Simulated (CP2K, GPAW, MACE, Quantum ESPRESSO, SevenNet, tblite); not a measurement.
# Site energies of P in place of N in random wurtzite alloy of AlN and GaN (72 atoms) across programs

At which of several sites of random wurtzite alloy of AlN and GaN (72 atoms) does P in place of N cost least, and do cheaper methods find the same site as plane waves?

The results are calculated values.

## 1. The structure

The cell holds 72 atoms (32 Ga, 36 N and 4 Al), with edges of 9.54, 9.54 and 10.32 Å. Recipe: wurtzite AlN, 3 x 3 x 2 conventional cells, 32 of 36 Al sites given to Ga at random (x = 0.889), lattice by Vegard's rule (a = 3.18 Å, c = 5.162 Å); not relaxed, displaced by a Gaussian of 0.02 Å. Then the atoms were relaxed with MACE MPA-0 medium in the fixed cell.

## 2. The reference input

Quantum ESPRESSO 7.5: Kohn-Sham DFT, PBE, SSSP efficiency 1.3.0 pseudopotentials, plane waves. Its input, pw.in, for the unchanged cell:

```
&control
  calculation = 'scf'
  pseudo_dir = './pseudo'
  outdir = './tmp'
  disk_io = 'none'
  tprnfor = .true.
  tstress = .true.
/
&system
  ibrav = 0
  nat = 72
  ntyp = 3
  ecutwfc = 70
  ecutrho = 560
  nosym = .true.
  occupations = 'smearing'
  smearing = 'fd'
  degauss = 0.003675
/
&electrons
  conv_thr = 3.6e-07
  electron_maxstep = 100
  mixing_beta = 0.4
  mixing_mode = 'plain'
  diagonalization = 'david'
/
ATOMIC_SPECIES
Ga 69.723 Ga.upf
N 14.007 N.upf
Al 26.982 Al.upf
CELL_PARAMETERS angstrom
9.54120 0.00000 0.00000
-4.77060 8.26292 0.00000
0.00000 0.00000 10.32480
ATOMIC_POSITIONS crystal
Ga 0.00161 0.00158 0.99889
N 0.11176 0.22387 0.06115
Ga 0.11114 0.22289 0.24989
N 0.00058 0.00094 0.31165
[... 66 atom lines left out ...]
Ga 0.77980 0.89081 0.74980
N 0.66662 0.66754 0.81081
K_POINTS gamma
```

```console
$ OMP_NUM_THREADS=1 mpirun -np 4 pw.x -in pw.in > output.txt
```

Run time: 5.1 min. Hardware: 4 MPI ranks of Arm Neoverse V1, shared host; peak memory 3.6 GiB.

It converged with an r.m.s. force component of 0.036 eV/Å and a pressure of 5.0 GPa.

## 3. Levels of theory

The levels share the cells and solve them as single points, though not every level runs every cell. CPU time is summed over a level's finished runs, on a host shared with the other runs, so it is rough; the force column is the median over cells of the r.m.s. difference of force components from the reference.

```
                level                      basis or training data  k-points  runs finished  CPU time  peak memory (GiB)  force difference (meV/Å)
              QE, PBE     plane waves, SSSP efficiency, 70/560 Ry         Γ         6 of 6     2.7 h                3.6                 reference
CP2K double zeta, PBE  DZVP-MOLOPT-SR, GTH-PBE potentials, 800 Ry         Γ         5 of 5         -                  -                        38
        GPAW dzp, PBE                 dzp orbitals, PAW, h 0.18 Å         Γ         5 of 5         -                  -                       176
      tblite GFN1-xTB  tight binding with its own dispersion term         Γ         5 of 5         -                  -                       251
    MACE MPA-0 medium          trained on PBE(+U) plane-wave data         -         6 of 6         -                  -                        63
        SevenNet l3i5          trained on PBE(+U) plane-wave data         -         6 of 6         -                  -                        69
```

The reference's own r.m.s. force component runs from 36 to 72 meV/Å over these cells. MACE MPA-0 medium relaxed the atoms, so in the cells that it relaxed its own forces are small, and its entry isn't an independent test there.

## 4. The sites

Each changed cell was relaxed with MACE MPA-0 medium before the single points. Neighbours are the site's nearest atoms before the change.

| site | nearest atoms | their mean distance (Å) | atoms within 6 Å | largest move on relaxing (Å) | longest force left in the reference (eV/Å) |
| --- | --- | --- | --- | --- | --- |
| N72 | Ga4 | 1.95 | 76 | 0.26 | 0.24 |
| N62 | Ga4 | 1.95 | 76 | 0.27 | 0.26 |
| N4 | Ga4 | 1.95 | 76 | 0.26 | 0.29 |
| N18 | AlGa3 | 1.94 | 76 | 0.28 | 0.22 |
| N14 | Al2Ga2 | 1.93 | 76 | 0.36 | 0.25 |

## 5. Site energies

All changed cells hold the same atoms, so within one level their energies compare with no chemical potential. Energies in eV, less that of N72, the reference's cheapest site; the last column is the largest deviation from the reference once each row's mean is taken off.

| level | N72 | N62 | N4 | N18 | N14 | cheapest | largest deviation |
| --- | --- | --- | --- | --- | --- | --- | --- |
| QE, PBE | 0.00 | 0.12 | 0.13 | 0.42 | 0.73 | N72 | - |
| CP2K double zeta, PBE | 0.00 | 0.14 | 0.15 | 0.43 | 0.75 | N72 | 0.02 |
| GPAW dzp, PBE | 0.00 | 0.17 | 0.24 | 0.51 | 0.83 | N72 | 0.07 |
| tblite GFN1-xTB | 0.00 | 0.06 | 0.05 | 0.10 | 0.21 | N72 | 0.32 |
| MACE MPA-0 medium | 0.00 | 0.08 | 0.11 | 0.23 | 0.43 | N72 | 0.19 |
| SevenNet l3i5 | 0.00 | 0.07 | 0.08 | 0.36 | 0.65 | N72 | 0.05 |

## 6. Outcome

In the reference the cheapest site is N72 (Ga4) and the dearest N14 (Al2Ga2), 0.73 eV higher. All 5 other levels pick the same cheapest site, and 4 give the whole order. CP2K double zeta, PBE follows the reference most closely (0.02 eV at worst) and tblite GFN1-xTB least (0.32 eV).

The other programs at PBE deviate by 0.07 eV at most, the learned potentials by 0.05 to 0.19 eV. The reference's gap of 2.14 eV in the unchanged cell becomes 1.86 eV (N72), 1.80 eV (N62), 1.80 eV (N4), 1.84 eV (N18) and 1.79 eV (N14).

Caveats: The geometries are those of MACE MPA-0 medium; forces of up to 0.29 eV/Å remain in the reference, so relaxing in DFT would lower the energies, by amounts that can differ from site to site. For MACE MPA-0 medium alone these are relaxed energies. Defects interact with their periodic images. Only 5 of the 36 N sites are compared. Learned potentials don't solve for electrons, so the charge or spin state of a defect can't be set in them. The reference samples only Γ, in a cell whose shortest periodic width is 8 Å. The reference isn't exact: its cutoffs and mesh weren't converged further here. The learned potentials mimic data converged in k, so the sampling error of the reference's coarse mesh counts against them here, while programs on the same mesh share it. GPAW's Ga setup keeps the 3d shell in the core. Spin–orbit coupling is left out. Where levels are smeared, the DFT runs use Fermi–Dirac occupations at 580 K (0.05 eV), and energies are free energies.

[Logs are printed without paths, hosts, clocks, repeated set-up lines and the standing remarks that a program may print on its own settings, such as how far it seeks lower states.]

[Hosts, paths, dates, database ids (printed as entryN), source tags and the programs' standing remarks are cut or masked in the printed files.]
